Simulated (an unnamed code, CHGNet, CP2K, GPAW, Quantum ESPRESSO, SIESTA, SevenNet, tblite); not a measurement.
## Running random cubic perovskite-type alloy of BaTiO3 and PbTiO3 (40 atoms) with CP2K

How do the settings of CP2K change the result for random cubic perovskite-type alloy of BaTiO3 and PbTiO3 (40 atoms)? A plane-wave run serves as the yardstick.

Calculated with CP2K 2026.2; the method is named at each step.

## 1. Starting point

The cell holds 40 atoms: 4 Pb, 8 Ti, 24 O and 4 Ba. Its edges and angles: a = 7.970 Å, b = 7.970 Å, c = 7.970 Å, α = 90.0°, β = 90.0°, γ = 90.0°. It derives from BaTiO3 (cubic perovskite-type), repeated 2×2×2. Cubic perovskite-type BaTiO3, 2 x 2 x 2 conventional cells, 4 of 8 Ba sites given to Pb at random (x = 0.500), lattice by Vegard's rule (cell 3.985, 3.985, 3.985, 90, 90, 90); not relaxed, displaced by a Gaussian of 0.02 Å. Then every atom was moved at random, 0.03 Å r.m.s. a Cartesian component.

The yardstick, on the same geometry:

```
method                                           : Kohn-Sham DFT, PBE, SSSP efficiency 1.3.0 pseudopotentials, plane waves (Quantum ESPRESSO 7.5); sssp-pbe-1.3.0-efficiency, cutoffs 60/480 Ry, Γ point
r.m.s. force component                           : 0.523 eV/Å
longest force                                    : 2.239 eV/Å
pressure                                         : 3.402 GPa
gap (highest filled to lowest empty level) : 1.424 eV
time                                             : 2.6 min on 2 MPI ranks of Arm Neoverse V2, shared host
CPU time                                         : 5.2 min
```

## 2. PBE, DZVP-MOLOPT-SR, 800/50 Ry, diagonalisation

Method: Kohn-Sham DFT, PBE, GTH-PBE pseudopotentials, Gaussian and plane waves, DZVP-MOLOPT-SR-GTH, diagonalisation.

File input.inp:

```
&GLOBAL
  PROJECT cell
  RUN_TYPE ENERGY_FORCE
  PRINT_LEVEL LOW
&END GLOBAL
&FORCE_EVAL
  METHOD QS
  STRESS_TENSOR ANALYTICAL
  &DFT
    BASIS_SET_FILE_NAME BASIS_MOLOPT
    POTENTIAL_FILE_NAME GTH_POTENTIALS
    &MGRID
      CUTOFF 800
      REL_CUTOFF 50
      NGRIDS 5
    &END MGRID
    &QS
      EPS_DEFAULT 1.0E-12
    &END QS
    &SCF
      SCF_GUESS ATOMIC
      EPS_SCF 1.0E-06
      MAX_SCF 200
      ADDED_MOS 14
      &DIAGONALIZATION
        ALGORITHM STANDARD
      &END DIAGONALIZATION
      &SMEAR ON
        METHOD FERMI_DIRAC
        ELECTRONIC_TEMPERATURE [K] 580
      &END SMEAR
      &MIXING
        METHOD BROYDEN_MIXING
        ALPHA 0.3
        NBROYDEN 8
      &END MIXING
      &PRINT
        &RESTART OFF
        &END RESTART
      &END PRINT
    &END SCF
    &XC
      &XC_FUNCTIONAL PBE
      &END XC_FUNCTIONAL
    &END XC
    &PRINT
      &MULLIKEN ON
      &END MULLIKEN
      &LOWDIN ON
      &END LOWDIN
      &MO ON
        EIGENVALUES T
        OCCUPATION_NUMBERS T
        MO_INDEX_RANGE 137 160
        &EACH
          QS_SCF 0
        &END EACH
        ADD_LAST NUMERIC
      &END MO
    &END PRINT
  &END DFT
  &SUBSYS
    &CELL
      A 7.97000 0.00000 0.00000
      B 0.00000 7.97000 0.00000
      C 0.00000 0.00000 7.97000
    &END CELL
    &COORD
      SCALED
      Pb 0.99432 0.99781 0.00549
      Ti 0.26314 0.24990 0.25064
      O 0.25613 0.25370 0.99204
      O 0.00210 0.24291 0.25572
      O 0.25448 0.00539 0.25688
      Pb 0.99299 0.99169 0.50889
      Ti 0.24573 0.24891 0.74954
      O 0.25321 0.24156 0.50303
      O 0.99630 0.24468 0.74413
      O 0.25259 0.98917 0.75009
      Ba 0.00045 0.50223 0.99963
      Ti 0.24658 0.74452 0.24683
      O 0.25182 0.75171 0.99592
      O 0.99625 0.74958 0.24756
      O 0.25367 0.50309 0.25076
      Pb 0.99603 0.50200 0.49913
      Ti 0.23788 0.74598 0.74545
      O 0.25870 0.74152 0.49872
      O 0.99511 0.74786 0.75195
      O 0.23996 0.49517 0.74551
      Pb 0.50126 0.99574 0.00168
      Ti 0.76004 0.24196 0.24193
      O 0.75933 0.25326 0.00116
      O 0.49538 0.24786 0.24453
      O 0.75447 0.99842 0.24873
      Ba 0.50240 0.00079 0.49992
      Ti 0.75547 0.24707 0.74861
      O 0.74985 0.24775 0.50664
      O 0.49162 0.24321 0.74306
      O 0.76037 0.99538 0.75922
      Ba 0.49584 0.49812 0.99670
      Ti 0.74933 0.74068 0.25637
      O 0.75444 0.74860 0.99630
      O 0.50128 0.74619 0.25313
      O 0.74722 0.49717 0.24334
      Ba 0.49596 0.49904 0.49611
      Ti 0.74876 0.74597 0.74409
      O 0.75772 0.75586 0.50193
      O 0.49706 0.74862 0.74667
      O 0.74422 0.49884 0.75612
    &END COORD
    &KIND Pb
      BASIS_SET DZVP-MOLOPT-SR-GTH-q4
      POTENTIAL GTH-PBE-q4
    &END KIND
    &KIND Ti
      BASIS_SET DZVP-MOLOPT-SR-GTH-q12
      POTENTIAL GTH-PBE-q12
    &END KIND
    &KIND O
      BASIS_SET DZVP-MOLOPT-SR-GTH-q6
      POTENTIAL GTH-PBE-q6
    &END KIND
    &KIND Ba
      BASIS_SET DZVP-MOLOPT-SR-GTH-q10
      POTENTIAL GTH-PBE-q10
    &END KIND
  &END SUBSYS
  &PRINT
    &FORCES ON
    &END FORCES
    &STRESS_TENSOR ON
    &END STRESS_TENSOR
  &END PRINT
&END FORCE_EVAL
```

Command:

```sh
> OMP_NUM_THREADS=1 mpirun -np 4 cp2k.psmp -i input.inp > output.txt
```

Numbers of over 12 decimals in the logs are rounded to 6 here.

Output:

```text
CP2K| version string:                                       CP2K version 2026.2
 CP2K| Input file name                                                 input.inp
 GLOBAL| Basis set file name                                        BASIS_MOLOPT
 GLOBAL| Potential file name                                      GTH_POTENTIALS
 GLOBAL| Run type                                                   ENERGY_FORCE
 GLOBAL| Total number of message passing processes                             4
 GLOBAL| Number of threads for this process                                    1
 TOTAL NUMBERS AND MAXIMUM NUMBERS
  Total number of            - Atomic kinds:                                   4
                             - Atoms:                                         40
                             - Shell sets:                                    40
                             - Shells:                                       228
                             - Primitive Cartesian functions:                212
                             - Cartesian basis functions:                    700
                             - Spherical basis functions:                    628
  Maximum angular momentum of- Orbital basis functions:                        3
                             - Local part of the GTH pseudopotential:          2
                             - Non-local part of the GTH pseudopotential:      4
 SCF PARAMETERS         Density guess:                                    ATOMIC
                        max_scf:                                             200
                        eps_scf:                                        1.00E-06
                        added MOs                                        14    0
                        Mixing method:                            BROYDEN_MIXING
                                                charge density mixing in g-space
                        Smear method:                                FERMI_DIRAC
                        Electronic temperature [K]:                        580.0
                        Electronic temperature [a.u.]:                  1.84E-03
                        Accuracy threshold:                             1.00E-10
 Extrapolation method: initial_guess
 Number of electrons:                                                        296
 Number of occupied orbitals:                                                148
 Number of molecular orbitals:                                               162
 Number of orbital functions:                                                628
 Number of independent orbital functions:                                    628
 SCF WAVEFUNCTION OPTIMIZATION
  Step     Update method      Convergence         Total energy    Change
     1 NoMix/Diag. 0.30E+00     1.95840139      -972.1380125995 -9.72E+02
     2 Broy./Diag. 0.30E+00     0.40998821      -943.4111677548  2.87E+01
     3 Broy./Diag. 0.30E+00     0.10674570      -967.5388379828 -2.41E+01
     4 Broy./Diag. 0.30E+00     0.08362178      -969.2667805833 -1.73E+00
     5 Broy./Diag. 0.30E+00     0.07618108      -969.6226710997 -3.56E-01
     6 Broy./Diag. 0.30E+00     0.00903017      -969.3827876925  2.40E-01
     7 Broy./Diag. 0.30E+00     0.00322638      -968.6802305802  7.03E-01
[...]
14 Broy./Diag. 0.30E+00     0.00000712      -968.5797848917 -3.86E-07
    15 Broy./Diag. 0.30E+00     0.00000211      -968.5798595730 -7.47E-05
    16 Broy./Diag. 0.30E+00     0.00000055      -968.5798729623 -1.34E-05
  *** SCF run converged in    16 steps ***
  Electronic density on regular grids:       -296.0000000000        0.0000000000
  Core density on regular grids:              295.9999999998       -0.0000000002
  Total charge density on r-space grids:       -0.0000000002
  Total charge density g-space grids:          -0.0000000002
  Overlap energy of the core charge distribution:               1.01e-12
  Self energy of the core charge distribution:              -2090.018062
  Core Hamiltonian energy:                                    546.504686
  Hartree energy:                                             737.561463
  Exchange-correlation energy:                               -162.627960
  Electronic entropic energy:                                  -3.45819e-07
  Fermi energy:                                                 0.295844
  Total energy:                                              -968.579873
  Total energy (extrapolated to T->0):                       -968.579873
 MO| EIGENVALUES AND OCCUPATION NUMBERS
 MO|
 MO|  Index      Eigenvalue [a.u.]        Eigenvalue [eV]             Occupation
 MO|    137               0.241970               6.584343               2.000000
 MO|    138               0.247701               6.740284               2.000000
 MO|    139               0.250052               6.804269               2.000000
 MO|    140               0.251640               6.847478               2.000000
 MO|    141               0.251943               6.855717               2.000000
 MO|    142               0.262469               7.142135               2.000000
[...]
MO|    158               0.381829              10.390108               0.000000
 MO|    159               0.382854              10.417986               0.000000
 MO|    160               0.383343              10.431303               0.000000
 MO| Sum:                                                             296.000000
 MO| E(Fermi):            0.295844 a.u.          8.050331 eV
 !-----------------------------------------------------------------------------!
                     Mulliken Population Analysis
 #  Atom  Element  Kind  Atomic population                           Net charge
       1     Pb       1          2.814932                              1.185068
       2     Ti       2         11.356774                              0.643226
       3     O        3          6.663281                             -0.663281
       4     O        3          6.626694                             -0.626694
       5     O        3          6.638861                             -0.638861
       6     Pb       1          2.802437                              1.197563
[...]
# Total charge                            296.000000                 -0.000000
 !-----------------------------------------------------------------------------!
 LOWDIN POPULATION ANALYSIS
 #  Atom  Element  Kind  Atomic population                           Net charge
[...]
38     O        3          6.552497                             -0.552497
      39     O        3          6.614868                             -0.614868
      40     O        3          6.605366                             -0.605366
 # Total charge                            296.000000                 -0.000000
 ENERGY| Total FORCE_EVAL ( QS ) energy [hartree]           -968.579854
 FORCES| Atomic forces [hartree/bohr]
 FORCES|   Atom     x               y               z               |f|
 FORCES|      1  1.61846626E-03 -3.93617797E-03 -2.24727848E-03   4.81281525E-03
 FORCES|      2 -3.95458011E-03 -3.67939001E-02 -9.75419275E-04   3.70186606E-02
 FORCES|      3 -1.13873836E-02 -3.59593958E-03  1.31193018E-02   1.77403316E-02
 FORCES|      4 -2.43463179E-02  1.09128666E-02 -1.04460360E-03   2.67006563E-02
 FORCES|      5 -5.92607237E-03 -2.58820890E-03 -4.82489885E-03   8.06825929E-03
 FORCES|      6  9.19925804E-03  1.16160093E-02 -4.94541291E-03   1.56209836E-02
[...]
FORCES|     38  2.81013393E-03  4.95486678E-04 -9.11440926E-03   9.55064479E-03
 FORCES|     39  1.93219130E-02 -2.71506124E-03  3.30508816E-03   1.97896813E-02
 FORCES|     40  4.73653395E-03 -2.32546223E-03 -4.39768821E-04   5.29489613E-03
 FORCES| Sum    -1.56029561E-03 -1.33453397E-04  3.81096764E-04
 FORCES| Total atomic force                                       1.61169691E-03
 STRESS| Analytical stress tensor [bar]
 STRESS|                        x                   y                   z
 STRESS|      x        4.50947310544E+04   1.17118128992E+03  -3.33833909561E+02
 STRESS|      y        1.17118128992E+03   4.07747816827E+04   2.89779476136E+02
 STRESS|      z       -3.33833909561E+02   2.89779476136E+02   5.13031823876E+04
 STRESS| 1/3 Trace                                             4.57242317082E+04
```

Banners, paths, timers and routine set-up lines are dropped from the logs unmarked, and long logs keep their key lines alone; longer cuts are marked.

Against the reference:

```yaml
r_m_s_force_component: 0.5515 eV/Å
r_m_s_difference_of_force_components: 37.22 meV/Å
longest_difference_of_force_vectors: 193.9 meV/Å
force_difference_over_r_m_s_force: 7.117 %
slope_of_forces_against_the_reference_s: 1.053
correlation_of_force_components: 0.999
spacing_of_highest_filled_and_lowest_empty_level: 1.356 eV
gap_difference: -0.068 eV
pressure: 4.572 GPa
pressure_difference: 1.171 GPa
```

Length of the force difference by element (eV/Å):

| element | atoms | mean | most |
| --- | --- | --- | --- |
| Ba | 4 | 0.048 | 0.075 |
| O | 24 | 0.044 | 0.082 |
| Pb | 4 | 0.023 | 0.042 |
| Ti | 8 | 0.099 | 0.19 |

Levels nearest the highest filled one (eV from it): -0.79, -0.63, -0.57, -0.53, -0.52, -0.23, -0.17, -0.13, -0.10, -0.04, -0.01, 0.00, 1.36, 1.37, 1.39, 1.48, 1.51, 1.53, 2.92, 2.96, 3.00, 3.02, 3.05, 3.06.

The surroundings of Pb6, one of the 4 Pb atoms, nearest first, numbered as they follow in the input and with coordinates relative to it.

| atom | x | y | z | distance (Å) | Mulliken charge (e) | Fx | Fy | Fz (eV/Å) |
| --- | --- | --- | --- | --- | --- | --- | --- | --- |
| Pb6 | 0.00 | 0.00 | 0.00 | 0.00 | 1.20 | 0.47 | 0.60 | -0.25 |
| O38 | -1.88 | -1.88 | -0.06 | 2.66 | -0.65 | 0.14 | 0.03 | -0.47 |
| O30 | -1.85 | 0.03 | 2.00 | 2.72 | -0.65 | -0.36 | 0.58 | 0.16 |
| O19 | 0.02 | -1.94 | 1.94 | 2.74 | -0.62 | 0.78 | -0.24 | -0.18 |
| O9 | 0.03 | 2.02 | 1.87 | 2.75 | -0.61 | -0.33 | -0.08 | 0.03 |
| O25 | -1.90 | 0.05 | -2.07 | 2.81 | -0.64 | -0.48 | 0.85 | 0.01 |
| O28 | -1.94 | 2.04 | -0.02 | 2.81 | -0.66 | -0.27 | 0.36 | -0.15 |
| O10 | 2.07 | -0.02 | 1.92 | 2.82 | -0.63 | -0.49 | -0.21 | -0.08 |
| O14 | 0.03 | -1.93 | -2.08 | 2.84 | -0.64 | 0.66 | 0.13 | 0.13 |
| O4 | 0.07 | 2.00 | -2.02 | 2.84 | -0.63 | -1.25 | 0.56 | -0.05 |
| O8 | 2.07 | 1.99 | -0.05 | 2.88 | -0.65 | -0.38 | 0.52 | -0.59 |
| O5 | 2.08 | 0.11 | -2.01 | 2.90 | -0.64 | -0.30 | -0.13 | -0.25 |
| O18 | 2.12 | -1.99 | -0.08 | 2.91 | -0.65 | -0.24 | 0.18 | -0.37 |

Forces lie 7.1 % from the reference's.

## 3. PBE, TZVP-UZH, 800/50 Ry, diagonalisation

Method: Kohn-Sham DFT, PBE, GTH-PBE pseudopotentials, Gaussian and plane waves, TZVP-MOLOPT (UZH set), diagonalisation.

input.inp: that of step 2 with these lines changed.

```diff
@@ -9,4 +9,4 @@
   &DFT
-    BASIS_SET_FILE_NAME BASIS_MOLOPT
-    POTENTIAL_FILE_NAME GTH_POTENTIALS
+    BASIS_SET_FILE_NAME BASIS_MOLOPT_UZH
+    POTENTIAL_FILE_NAME POTENTIAL_UZH
     &MGRID
@@ -68,7 +68,30 @@
     &COORD
-      SCALED
-[... 40 atom lines left out: the same atoms as in the first run ...]
+      Pb 7.92473 7.95255 0.04376
+      Ti 2.09723 1.99170 1.99760
+      O 2.04136 2.02199 7.90656
+      O 0.01674 1.93599 2.03809
+      O 2.02821 0.04296 2.04733
+      Pb 7.91413 7.90377 4.05585
+      Ti 1.95847 1.98381 5.97383
+      O 2.01808 1.92523 4.00915
+      O 7.94051 1.95010 5.93072
+      O 2.01314 7.88368 5.97822
+      Ba 0.00359 4.00277 7.96705
+      Ti 1.96524 5.93382 1.96724
+      O 2.00701 5.99113 7.93748
+      O 7.94011 5.97415 1.97305
+      O 2.02175 4.00963 1.99856
+      Pb 7.93836 4.00094 3.97807
+      Ti 1.89590 5.94546 5.94124
+      O 2.06184 5.90991 3.97480
+      O 7.93103 5.96044 5.99304
+      O 1.91248 3.94650 5.94171
+[... 16 atom lines left out ...]
+      Ti 5.96762 5.94538 5.93040
+      O 6.03903 6.02420 4.00038
+      O 3.96157 5.96650 5.95096
+      O 5.93143 3.97575 6.02628
     &END COORD
     &KIND Pb
-      BASIS_SET DZVP-MOLOPT-SR-GTH-q4
+      BASIS_SET TZVP-MOLOPT-PBE-GTH-q4
       POTENTIAL GTH-PBE-q4
@@ -76,3 +99,3 @@
     &KIND Ti
-      BASIS_SET DZVP-MOLOPT-SR-GTH-q12
+      BASIS_SET TZVP-MOLOPT-PBE-GTH-q12
       POTENTIAL GTH-PBE-q12
@@ -80,3 +103,3 @@
     &KIND O
-      BASIS_SET DZVP-MOLOPT-SR-GTH-q6
+      BASIS_SET TZVP-MOLOPT-PBE-GTH-q6
       POTENTIAL GTH-PBE-q6
@@ -84,3 +107,3 @@
     &KIND Ba
-      BASIS_SET DZVP-MOLOPT-SR-GTH-q10
+      BASIS_SET TZVP-MOLOPT-PBE-GTH-q10
       POTENTIAL GTH-PBE-q10
```

Output:

```text
CP2K| version string:                                       CP2K version 2026.2
 CP2K| Input file name                                                 input.inp
 GLOBAL| Basis set file name                                    BASIS_MOLOPT_UZH
 GLOBAL| Potential file name                                       POTENTIAL_UZH
[... lines left out ...]
 Number of electrons:                                                        296
[... lines left out ...]
  Step     Update method    Convergence         Total energy    Change
[... lines left out ...]
  *** SCF run converged in    18 steps ***
[... lines left out ...]
  Fermi energy:                                                 0.294945
  Total energy:                                              -967.272437
  Total energy (extrapolated to T->0):                       -967.272436
[... lines left out ...]
 MO| E(Fermi):            0.294945 a.u.          8.025852 eV
[... lines left out ...]
 ENERGY| Total FORCE_EVAL ( QS ) energy [hartree]           -967.272434
[... lines left out ...]
 FORCES|      1  2.26374966E-03 -3.97900445E-03 -2.35190864E-03   5.14669925E-03
 FORCES|      2 -4.03789600E-03 -3.45159094E-02 -7.24796260E-04   3.47588541E-02
 FORCES|      3 -1.09589555E-02 -3.13892770E-03  1.35436129E-02   1.77025711E-02
[...]
FORCES|     39  1.86109872E-02 -2.63135695E-03  3.33607965E-03   1.90898484E-02
 FORCES|     40  4.57976945E-03 -2.52592862E-03 -8.88725569E-05   5.23091789E-03
 FORCES| Sum    -1.58577572E-03 -1.94356986E-04  3.87323373E-04
 FORCES| Total atomic force                                       1.64392174E-03
 STRESS| Analytical stress tensor [bar]
 STRESS|                        x                   y                   z
 STRESS|      x        4.93138830447E+04   1.11490898164E+03  -2.48788252372E+02
 STRESS|      y        1.11490898164E+03   4.47998765201E+04   3.34271150191E+02
 STRESS|      z       -2.48788252372E+02   3.34271150191E+02   5.49610460064E+04
 STRESS| 1/3 Trace                                             4.96916018570E+04
```

Compared with the plane-wave run:

| Item | Value |
| --- | --- |
| r.m.s. force component | 0.5322 eV/Å |
| r.m.s. difference of force components | 20.36 meV/Å |
| longest difference of force vectors | 73.2 meV/Å |
| force difference over r.m.s. force | 3.893 % |
| slope of forces against the reference's | 1.017 |
| correlation of force components | 0.9994 |
| gap (highest filled to lowest empty level) | 1.293 eV |
| gap difference | -0.1309 eV |
| pressure | 4.969 GPa |
| pressure difference | 1.567 GPa |

Against the first run (7.1 %), the force difference from the reference is 3.9 %, with 864 basis functions against 628; this set comes with other potentials too, so the change isn't the basis's alone.

(Part 1 of 3 ends here.)

[Also dropped from logs without a mark: logging warnings of Python, and SIESTA's first energy breakdown and zero terms.]

[Logs are printed without paths, hosts, clocks, repeated set-up lines and the standing remarks that a program may print on its own settings, such as how far it seeks lower states.]

[Hosts, paths, dates, database ids (printed as entryN), source tags and the programs' standing remarks are cut or masked in the printed files.]
